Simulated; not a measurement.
# Random alloy of the diamond Si-C (dilute carbon) line, x = 0.0625 (64 atoms) under strain

Aim: relax random alloy of the diamond Si-C (dilute carbon) line, x = 0.0625 (64 atoms), then change its volume and shape to read moduli from the stress.

Method: Kohn-Sham DFT, revPBE, PAW (set soft_2), plane waves.

## (1) The starting structure

The cell holds 64 atoms: 4 C and 60 Si. Cell: a = 10.699 Å, b = 10.699 Å, c = 10.699 Å, α = 90.0°, β = 90.0°, γ = 90.0°. It derives from Si (diamond Si-C (dilute carbon)) and C, repeated 2×2×2. Diamond Si-C (dilute carbon): 64 atoms, 4 of 64 Si sites given to C at random, cell and internal coordinates interpolated linearly between the end members (Vegard's rule); not relaxed, displaced by a Gaussian of 0.02 Å. Lattice constants are starting values near those of PBE.

Limits known from the start: Sampling is at Γ alone.

## (2) Single point at the start

A single point comes first, to see the forces before anything moves.

input.yaml reads:

```yaml
crystal:
  lattice:
    - [10.69873, 0.0, 0.0]
    - [0.0, 10.69873, 0.0]
    - [0.0, 0.0, 10.69873]
  atoms:
    - { symbol: C, position: [0.00304, 0.99886, 0.99901] }
    - { symbol: Si, position: [0.12299, 0.12662, 0.1207] }
    - { symbol: Si, position: [0.00326, 0.24858, 0.2506] }
    - { symbol: Si, position: [0.12453, 0.37773, 0.37115] }
    - { symbol: Si, position: [0.2494, 0.99928, 0.25212] }
    - { symbol: Si, position: [0.37294, 0.12468, 0.37336] }
    - { symbol: Si, position: [0.25008, 0.25109, 0.99794] }
    - { symbol: Si, position: [0.37714, 0.37669, 0.12594] }
    - { symbol: Si, position: [0.00168, 0.99872, 0.49977] }
    - { symbol: Si, position: [0.12325, 0.1245, 0.62599] }
    - { symbol: Si, position: [0.99871, 0.24926, 0.74872] }
    - { symbol: Si, position: [0.12342, 0.37375, 0.87498] }
    - { symbol: Si, position: [0.24791, 0.00044, 0.7531] }
    - { symbol: Si, position: [0.37639, 0.12464, 0.87334] }
    - { symbol: Si, position: [0.2486, 0.25316, 0.50009] }
    - { symbol: Si, position: [0.37381, 0.37536, 0.62893] }
    - { symbol: Si, position: [0.00022, 0.50115, 0.00056] }
    - { symbol: Si, position: [0.12434, 0.62286, 0.12435] }
    - { symbol: Si, position: [0.99961, 0.7511, 0.25157] }
    - { symbol: Si, position: [0.12674, 0.87553, 0.37665] }
    - { symbol: Si, position: [0.24859, 0.50234, 0.25096] }
    - { symbol: C, position: [0.37444, 0.62591, 0.37486] }
    - { symbol: C, position: [0.25212, 0.75284, 0.00409] }
    - { symbol: Si, position: [0.37239, 0.8723, 0.12406] }
    - { symbol: Si, position: [0.0003, 0.50164, 0.50059] }
    - { symbol: Si, position: [0.12122, 0.62443, 0.62655] }
    - { symbol: Si, position: [0.00043, 0.75142, 0.74958] }
    - { symbol: Si, position: [0.12462, 0.87535, 0.87577] }
    - { symbol: Si, position: [0.25037, 0.50022, 0.74875] }
    - { symbol: Si, position: [0.37571, 0.62523, 0.87711] }
    - { symbol: C, position: [0.25224, 0.75035, 0.4993] }
    - { symbol: Si, position: [0.37381, 0.87579, 0.62514] }
    - { symbol: Si, position: [0.49936, 8.0e-05, 0.99884] }
    - { symbol: Si, position: [0.6263, 0.12416, 0.12729] }
    - { symbol: Si, position: [0.50075, 0.25111, 0.24795] }
    - { symbol: Si, position: [0.62532, 0.37638, 0.37322] }
    - { symbol: Si, position: [0.7495, 6.0e-05, 0.24743] }
    - { symbol: Si, position: [0.87559, 0.12658, 0.37339] }
    - { symbol: Si, position: [0.75066, 0.24755, 0.99993] }
    - { symbol: Si, position: [0.87198, 0.3771, 0.12576] }
    - { symbol: Si, position: [0.49995, 0.99855, 0.50238] }
    - { symbol: Si, position: [0.62868, 0.12153, 0.62731] }
    - { symbol: Si, position: [0.50304, 0.25063, 0.74776] }
    - { symbol: Si, position: [0.62661, 0.37466, 0.87387] }
    - { symbol: Si, position: [0.7477, 0.00103, 0.75148] }
    - { symbol: Si, position: [0.87383, 0.12597, 0.87286] }
    - { symbol: Si, position: [0.7515, 0.25009, 0.49965] }
    - { symbol: Si, position: [0.87481, 0.37662, 0.6264] }
    - { symbol: Si, position: [0.50099, 0.50026, 0.00015] }
    - { symbol: Si, position: [0.62616, 0.62543, 0.12628] }
    - { symbol: Si, position: [0.49942, 0.74545, 0.25194] }
    - { symbol: Si, position: [0.62909, 0.87583, 0.37481] }
    - { symbol: Si, position: [0.74974, 0.49978, 0.25003] }
    - { symbol: Si, position: [0.8729, 0.62403, 0.37314] }
    - { symbol: Si, position: [0.75047, 0.74945, 0.00093] }
    - { symbol: Si, position: [0.87467, 0.87684, 0.1254] }
    - { symbol: Si, position: [0.5041, 0.49645, 0.49879] }
    - { symbol: Si, position: [0.62669, 0.62973, 0.62454] }
    - { symbol: Si, position: [0.50008, 0.74958, 0.75249] }
    - { symbol: Si, position: [0.62446, 0.87627, 0.8744] }
    - { symbol: Si, position: [0.74762, 0.50059, 0.75094] }
    - { symbol: Si, position: [0.87742, 0.62479, 0.87385] }
    - { symbol: Si, position: [0.75105, 0.75045, 0.50052] }
    - { symbol: Si, position: [0.87486, 0.87717, 0.62569] }
kpoints:
  mp_grid: { grid: [1, 1, 1] }
hamiltonian:
  xc: revpbe
scf:
  occupations: { method: fixed }
output:
  forces: true
```

Run with:

```
$ dft run input.yaml --threads 4 --pin off --max-ram 8192MiB --backend cpu --events-out ev --progress --plain --runs-dir out
```

Numbers of over 12 decimals in the logs are rounded to 6 here.

Output:

```text
[...]
Pseudopotentials: kind: paw
Pseudopotential: C, paw, valence charge 4, recommended cutoff 420 eV (normal), C.paw
Pseudopotential: Si, paw, valence charge 4, recommended cutoff 420 eV (normal), Si.paw
[... 5 lines on functional and potentials left out ...]
Crystal: 64 atoms, lattice volume = 1224.607 Å³
Basis set: ecut = 420 eV, 23847 PW (Γ), exchange–correlation on 144×144×144 points (8 copies of the dense FFT grid, shifted against one another)
Bands: 192, of which v1, the nominal top of the filled ones, is band 128 counted from 1 (127 counted from 0)
Symmetry: 1 space group operations
Space group: P1 (ITA 1), of the structure as read, at distance tolerance 1.1e-4 Å
k-points: 1
[... 7 lines on functional and potentials left out ...]
Initial density: superposition of atomic densities (neutral atoms: chi_scale 0, normalization atom), corrected by the library's trained network
Initial wavefunctions: pseudopotential atomic-orbital guess
[...]
SCF iter   1: F=—  HF=-39268.273833 eV  |F-HF|=—  |Δ(HF+E_count)|=         —  Δρ=3.40e-3  dr2=1.96e-1  ethr=1.77e-3  ⟨swp⟩=5.0  Hψ=670  notcnv=0  defer=61
preconditioner: auto → Resta (q_TF=auto, 2.102 Å⁻¹)  ε∞=5.4  [insulator: Δε(μ)=0.372 eV  Ē_g=8.086 eV  n_scr=178 (ndim 8)  ℏωp=17.0 eV  f_vac=0.000  ε∞_Penn≈5.4]
SCF iter   2: F=—  HF=-39268.262069 eV  |F-HF|=—  |Δ(HF+E_count)|=   1.18e-2  Δρ=2.06e-3  dr2=6.67e-2  ethr=7.67e-5  ⟨swp⟩=2.0  Hψ=201  notcnv=0  defer=62
SCF iter   3: F=—  HF=-39268.266934 eV  |F-HF|=—  |Δ(HF+E_count)|=   4.86e-3  Δρ=6.87e-4  dr2=1.09e-2  ethr=2.60e-5  ⟨swp⟩=2.0  Hψ=243  notcnv=0  defer=33
automatic band count: iteration 3 solves 163 bands in place of 192: the levels show a gap, and the empty bands left out lie too high to hold charge; the band table lists the bands solved (type scf.n_extra_bands for more)
SCF iter   4: F=—  HF=-39268.267596 eV  |F-HF|=—  |Δ(HF+E_count)|=   6.63e-4  Δρ=3.10e-4  dr2=1.80e-3  ethr=4.25e-6  ⟨swp⟩=2.0  Hψ=261  notcnv=0  defer=33
SCF iter   5: F=—  HF=-39268.268391 eV  |F-HF|=—  |Δ(HF+E_count)|=   7.95e-4  Δρ=1.14e-4  dr2=2.30e-4  ethr=7.05e-7  ⟨swp⟩=2.0  Hψ=259  notcnv=0  defer=31
SCF iter   6: F=—  HF=-39268.268840 eV  |F-HF|=—  |Δ(HF+E_count)|=   4.49e-4  Δρ=1.19e-4  dr2=3.14e-4  ethr=8.98e-8  ⟨swp⟩=2.0  Hψ=264  notcnv=0  defer=27
SCF iter   7: F=—  HF=-39268.268833 eV  |F-HF|=—  |Δ(HF+E_count)|=   6.51e-6  Δρ=1.29e-5  dr2=2.94e-6  ethr=8.98e-8  ⟨swp⟩=2.0  Hψ=255  notcnv=0  defer=27
SCF iter   8: F=—  HF=-39268.272298 eV  |F-HF|=—  |Δ(HF+E_count)|=   3.46e-3  Δρ=7.20e-6  dr2=8.94e-7  ethr=1.15e-9  ⟨swp⟩=2.0  Hψ=291  notcnv=0  defer=27
SCF iter   9: F=-39268.272299 eV  HF=-39268.272298 eV  |F-HF|=7.51e-8  |Δ(HF+E_count)|=   4.60e-7  Δρ=2.53e-6  dr2=9.79e-8  ethr=3.91e-11  ⟨swp⟩=3.0  Hψ=680  notcnv=0
SCF 1 converged in 9 iterations: F = -39268.272299 eV  dr2 = 9.79e-8
[...]
SCF converged after 9 iterations
Free energy (F): -39268.272299 eV
Harris-Foulkes:  -39268.272298 eV  (|F-HF|=7.51e-8)
Internal energy: -39268.272299 eV  (E = F + TS)
E sigma→0 (E₀):  -39268.272299 eV
Fermi energy:    6.458665 eV
--- Per-component energies (eV) ---
[...]
Σ components = -39268.272299   (vs F -39268.272299, Δ=0.00e0)
--- Forces (eV/Å), atoms counted from 1 ---
  atom   1  C     -0.08670151     0.03551067     0.02732316
  atom   2  Si    -1.12701880    -2.16487797    -1.23180954
  atom   3  Si    -0.62287749     0.40258699    -0.58279729
  atom   4  Si     0.06452680    -0.09341391     0.71979993
[...]
atom  64  Si    -0.02420440    -0.02060980     0.03252474
  max |Σ_I F_I| component: 3.47e-5 eV/Å
```

It took 5.1 s on 4 threads of Arm Neoverse V1, shared host; peak memory 0.99 GiB; 19 s of CPU time.

Reading the cycles: dr2 is the Hartree energy of the density residual (eV), the measure of convergence; HF is the Harris–Foulkes estimate of the energy, which meets the free energy F at convergence.

The r.m.s. force at the start is 0.80 eV/Å.

## (3) Cell and atoms relaxed

The cell is relaxed with the atoms, since the starting lattice needn't suit this functional.

input.yaml reads:

```yaml
crystal:
  lattice:
    - [10.69873, 0.0, 0.0]
    - [0.0, 10.69873, 0.0]
    - [0.0, 0.0, 10.69873]
  atoms:
    [... the 64 atom lines of step 2 ...]
kpoints:
  mp_grid: { grid: [1, 1, 1] }
hamiltonian:
  xc: revpbe
scf:
  occupations: { method: fixed }
output:
  forces: true
relax:
  f_tol: 0.05
  max_steps: 150
  cell: {}
```

Output:

```text
[...]
Crystal: 64 atoms, lattice volume = 1224.607 Å³
Basis set: ecut = 420 eV, 23847 PW (Γ), exchange–correlation on 144×144×144 points (8 copies of the dense FFT grid, shifted against one another)
Bands: 192, of which v1, the nominal top of the filled ones, is band 128 counted from 1 (127 counted from 0)
Symmetry: 1 space group operations
[...]
k-points: 1
[...]
SCF iter   1: F=—  HF=-39268.273833 eV  |F-HF|=—  |Δ(HF+E_count)|=         —  Δρ=3.40e-3  dr2=1.96e-1  ethr=1.77e-3  ⟨swp⟩=5.0  Hψ=670  notcnv=0  defer=61
[...]
SCF iter   9: F=-39268.272299 eV  HF=-39268.272298 eV  |F-HF|=7.52e-8  |Δ(HF+E_count)|=   4.60e-7  Δρ=2.53e-6  dr2=9.80e-8  ethr=3.91e-11  ⟨swp⟩=3.0  Hψ=680  notcnv=0
SCF 1 converged in 9 iterations: F = -39268.272299 eV  dr2 = 9.80e-8
[...]
relax step   1: F+E_penalty+E_count = -39268.27229850 eV  Δ(F+E_penalty+E_count) = +0.000e0 eV  max|allowed force component| = 3.508e0 eV/Å  Δτ_max = 0.0000 Å  P = +4.122 GPa  Ω = 1224.607 Å³  (9 SCF iters, dr2 threshold 1.00e-7 eV, accepted)
[... from here on, the SCF cycles and remarks between the steps are left out ...]
relax step   2: F+E_penalty+E_count = -39273.93050476 eV  Δ(F+E_penalty+E_count) = -5.658e0 eV  max|allowed force component| = 1.342e0 eV/Å  Δτ_max = 0.1955 Å  P = +0.815 GPa  Ω = 1243.718 Å³  energy of the carried Pulay correction = -3.869e-3 eV  (7 SCF iters, dr2 threshold 6.40e-6 eV, accepted)
relax step   3: F+E_penalty+E_count = -39275.90231174 eV  Δ(F+E_penalty+E_count) = -1.972e0 eV  max|allowed force component| = 8.632e-1 eV/Å  Δτ_max = 0.2000 Å  P = -0.789 GPa  Ω = 1254.318 Å³  energy of the carried Pulay correction = -5.989e-3 eV  (8 SCF iters, dr2 threshold 6.40e-6 eV, accepted)
relax step   4: F+E_penalty+E_count = -39276.11819063 eV  Δ(F+E_penalty+E_count) = -2.159e-1 eV  max|allowed force component| = 7.088e-1 eV/Å  Δτ_max = 0.1297 Å  P = -0.105 GPa  Ω = 1241.675 Å³  energy of the carried Pulay correction = -3.458e-3 eV  (7 SCF iters, dr2 threshold 6.40e-6 eV, accepted)
relax step   5: F+E_penalty+E_count = -39276.21134983 eV  Δ(F+E_penalty+E_count) = -9.316e-2 eV  max|allowed force component| = 2.358e-1 eV/Å  Δτ_max = 0.0714 Å  P = -0.080 GPa  Ω = 1240.820 Å³  energy of the carried Pulay correction = -3.286e-3 eV  (6 SCF iters, dr2 threshold 6.40e-6 eV, accepted)
relax step   6: F+E_penalty+E_count = -39276.22570895 eV  Δ(F+E_penalty+E_count) = -1.436e-2 eV  max|allowed force component| = 2.464e-1 eV/Å  Δτ_max = 0.0143 Å  P = -0.067 GPa  Ω = 1240.342 Å³  energy of the carried Pulay correction = -3.190e-3 eV  (4 SCF iters, dr2 threshold 3.48e-6 eV, accepted)
relax step   7: F+E_penalty+E_count = -39276.15191102 eV  Δ(F+E_penalty+E_count) = +7.380e-2 eV  max|allowed force component| = 1.083e0 eV/Å  Δτ_max = 0.1954 Å  P = +0.245 GPa  Ω = 1235.264 Å³  energy of the carried Pulay correction = -2.165e-3 eV  (6 SCF iters, dr2 threshold 3.80e-6 eV, rejected (line search))
relax step   8: F+E_penalty+E_count = -39276.26037654 eV  Δ(F+E_penalty+E_count) = -3.467e-2 eV  max|allowed force component| = 2.267e-1 eV/Å  Δτ_max = 0.0372 Å  P = -0.045 GPa  Ω = 1239.371 Å³  energy of the carried Pulay correction = -2.994e-3 eV  (11 SCF iters, accepted)
relax step   9: F+E_penalty+E_count = -39276.28435746 eV  Δ(F+E_penalty+E_count) = -2.398e-2 eV  max|allowed force component| = 1.389e-1 eV/Å  Δτ_max = 0.0354 Å  P = -0.027 GPa  Ω = 1238.672 Å³  energy of the carried Pulay correction = -2.853e-3 eV  (5 SCF iters, dr2 threshold 3.21e-6 eV, accepted)
relax step  10: F+E_penalty+E_count = -39276.28781504 eV  Δ(F+E_penalty+E_count) = -3.458e-3 eV  max|allowed force component| = 8.911e-2 eV/Å  Δτ_max = 0.0335 Å  P = +0.083 GPa  Ω = 1236.686 Å³  energy of the carried Pulay correction = -2.452e-3 eV  (5 SCF iters, dr2 threshold 1.21e-6 eV, accepted)
relax step  11: F+E_penalty+E_count = -39276.29320157 eV  Δ(F+E_penalty+E_count) = -5.387e-3 eV  max|allowed force component| = 1.092e-2 eV/Å  Δτ_max = 0.0139 Å  P = -0.000 GPa  Ω = 1238.013 Å³  energy of the carried Pulay correction = -2.720e-3 eV  (5 SCF iters, dr2 threshold 4.96e-7 eV, accepted)
relax step  12: F+E_penalty+E_count = -39276.29672499 eV  Δ(F+E_penalty+E_count) = -3.523e-3 eV  max|allowed force component| = 1.094e-2 eV/Å  Δτ_max = 0.0000 Å  P = +0.004 GPa  Ω = 1238.013 Å³  stress off target by 9.88e-3 GPa  SCF on the basis re-selected at this cell (its energy is not comparable with the rows above)  (6 SCF iters)
basis re-selected at this cell: Δ(F+E_penalty+E_count) = -3.523e-3 eV, ΔP = +0.005 GPa vs the last step (what re-selecting the basis moved, of the pressure what is left beyond the Pulay correction that the steps carried, after the strain that the cell walked since its last selection, [...]
SCF converged after 6 iterations
Free energy (F): -39276.296725 eV
[...]
Internal energy: -39276.296725 eV  (E = F + TS)
E sigma→0 (E₀):  -39276.296725 eV
Fermi energy:    6.436871 eV
[...]
Σ components = -39276.296725   (vs F -39276.296725, Δ=0.00e0)
--- Forces (eV/Å), atoms counted from 1 ---
  atom   1  C     -0.00043810     0.00032025     0.00417877
  atom   2  Si     0.00456274     0.00020481    -0.00270658
  atom   3  Si     0.00051281     0.00149546     0.00238155
  atom   4  Si    -0.00226246     0.00682764     0.00013842
[...]
atom  64  Si    -0.00169111    -0.00171784    -0.00033340
  max |Σ_I F_I| component: 1.17e-6 eV/Å
--- Stress (GPa, compression-positive) ---
        0.006556       0.003319       0.001569
        0.003319       0.006573      -0.001525
        0.001569      -0.001526       0.000252
  P = ⅓ Tr σ = 0.0045 GPa (0.045 kbar)
--- Relaxed structure (11 steps of the walk, 10 accepted, 1 SCFs on fresh bases) ---
  F+E_penalty+E_count = -39276.29672499 eV   max|allowed force component| = 1.094e-2 eV/Å   (the final SCF, on the basis selected at the relaxed cell)
  cell:  # Å, volume = 1238.0130 Å³
    - [10.736818, 0.00742049, -0.0017625]
    - [0.00742049, 10.736818, 0.0017617]
    - [-0.0017625, 0.0017617, 10.739257]
  atoms:
    - { symbol: C, position: [0.0087062, 0.991695, 1.002159] }
    - { symbol: Si, position: [0.109820, 0.104060, 0.110402] }
    - { symbol: Si, position: [0.00290117, 0.245669, 0.243573] }
    - { symbol: Si, position: [0.129867, 0.381291, 0.367888] }
[...]
- { symbol: Si, position: [0.877949, 0.874398, 0.627081] }
```

Run time: 54 s. Hardware: 4 threads; peak memory 1 GiB; 3.4 min of CPU time.

The relaxation converged after 11 steps, with a largest force component of 0.011 eV/Å.

## (4) Single point at the relaxed geometry

One more single point at the end of the walk gives the fuller output and checks the residual forces.

input.yaml reads:

```yaml
crystal:
  lattice:
    - [10.73682, 0.00742, -0.00176]
    - [0.00742, 10.73682, 0.00176]
    - [-0.00176, 0.00176, 10.73926]
  atoms:
    - { symbol: C, position: [0.00871, 0.9917, 0.00216] }
    - { symbol: Si, position: [0.10982, 0.10406, 0.1104] }
    - { symbol: Si, position: [0.0029, 0.24567, 0.24357] }
    - { symbol: Si, position: [0.12987, 0.38129, 0.36789] }
    - { symbol: Si, position: [0.24526, 0.99002, 0.24662] }
    - { symbol: Si, position: [0.37247, 0.12381, 0.37165] }
    [... 52 atom lines left out ...]
    - { symbol: Si, position: [0.48743, 0.7509, 0.75179] }
    - { symbol: Si, position: [0.62326, 0.87473, 0.87214] }
    - { symbol: Si, position: [0.7475, 0.50007, 0.74737] }
    - { symbol: Si, position: [0.87847, 0.62481, 0.87165] }
    - { symbol: Si, position: [0.74731, 0.75116, 0.50049] }
    - { symbol: Si, position: [0.87795, 0.8744, 0.62708] }
kpoints:
  mp_grid: { grid: [1, 1, 1] }
hamiltonian:
  xc: revpbe
scf:
  occupations: { method: fixed }
output:
  forces: true
  stress: true
  populations: intrinsic
  dos:
    method: { smearing: { sigma: 0.08 } }
    de: 0.1
    projected: { site_lists: { C: [C], Si: [Si] } }
  eigenvalues: true
  write_density: true
  write_potential: true
  volumetric_format: npy
  elf: true
```

Output:

```text
Warning: the atoms were moved onto the symmetric positions of the space group found under crystal.symmetry.tolerance 1.0e-5 (fractional; no operation is sought that the atoms, as they stand in a round, miss by more than twice it, and no atom is moved by as much as it), and the run uses the moved positions. [...]
[...]
Crystal: 64 atoms, lattice volume = 1238.014 Å³
Basis set: ecut = 420 eV, 24159 PW (Γ), exchange–correlation on 144×144×144 points (8 copies of the dense FFT grid, shifted against one another)
Bands: 192, of which v1, the nominal top of the filled ones, is band 128 counted from 1 (127 counted from 0)
Symmetry: 2 space group operations
[...]
k-points: 1
[...]
SCF iter   1: F=—  HF=-39276.291889 eV  |F-HF|=—  |Δ(HF+E_count)|=         —  Δρ=3.43e-3  dr2=2.21e-1  ethr=1.77e-3  ⟨swp⟩=5.0  Hψ=717  notcnv=0  defer=57
[...]
SCF iter   8: F=-39276.296721 eV  HF=-39276.296721 eV  |F-HF|=9.17e-8  |Δ(HF+E_count)|=   9.56e-7  Δρ=1.93e-6  dr2=7.17e-8  ethr=3.91e-11  ⟨swp⟩=26.0  Hψ=2178  notcnv=0
SCF 1 converged in 8 iterations: F = -39276.296721 eV  dr2 = 7.17e-8
[...]
SCF converged after 8 iterations
Free energy (F): -39276.296721 eV
[...]
Internal energy: -39276.296721 eV  (E = F + TS)
E sigma→0 (E₀):  -39276.296721 eV
Fermi energy:    6.436819 eV
[...]
--- Forces (eV/Å), atoms counted from 1 ---
  atom   1  C     -0.00040514     0.00040514     0.00394511
  atom   2  Si     0.00437734     0.00021902    -0.00258334
  atom   3  Si     0.00067882     0.00174390     0.00248633
  atom   4  Si    -0.00232771     0.00680328    -0.00055905
  atom   5  Si     0.00153185    -0.00011430    -0.00495987
  atom   6  Si    -0.00002928     0.00369321     0.00344100
  atom   7  Si    -0.00610520     0.00003102     0.00533655
  atom   8  Si     0.00433210     0.00658083    -0.00226187
  atom   9  Si    -0.00057108     0.00057108     0.00019567
  atom  10  Si     0.00204763     0.00193949    -0.00021405
  atom  11  Si     0.00099163    -0.00902996    -0.00429756
  atom  12  Si     0.00678325    -0.00183667     0.00057601
  atom  13  Si    -0.00896085    -0.00182194    -0.00774920
  atom  14  Si     0.00265803     0.00186913     0.00190060
[...]
atom  63  Si     0.00659522     0.00151175    -0.00480634
  atom  64  Si    -0.00193949    -0.00204763    -0.00021405
  max |Σ_I F_I| component: 7.54e-6 eV/Å
--- Stress (GPa, compression-positive) ---
        0.006654       0.003193       0.001452
        0.003193       0.006654      -0.001452
        0.001452      -0.001452       0.000307
  P = ⅓ Tr σ = 0.0045 GPa (0.045 kbar)
--- Band table (eV) ---
[...]
--- intrinsic populations: 64 sites ---
  site symbol       q [e]
     0      C      4.8078
     1     Si      3.7406
     2     Si      4.0188
[...]
63     Si      4.0020
  spilling = -0.000000 (of n_electrons = 256.000000)
```

The job ended after 10 s (4 threads; peak memory 1 GiB; 38 s of CPU time).

The program notes that positions were snapped to a detected symmetry.

Read from the output:

```yaml
free_energy: -39276.2967 eV
free_energy_per_atom: -613.6921 eV/atom
scf_cycles: 8
pressure: 0.004539 GPa
r_m_s_force_component: 0.00411 eV/Å
longest_force: 0.01309 eV/Å
fermi_energy: 6.437 eV
spacing_of_highest_filled_and_lowest_empty_level: 0.4548 eV
```

(Continued in part 2 of 3.)

[Logs are printed without paths, hosts, clocks, repeated set-up lines and the standing remarks that a program may print on its own settings, such as how far it seeks lower states.]

[Hosts, paths, dates, database ids (printed as entryN), source tags and the programs' standing remarks are cut or masked in the printed files.]
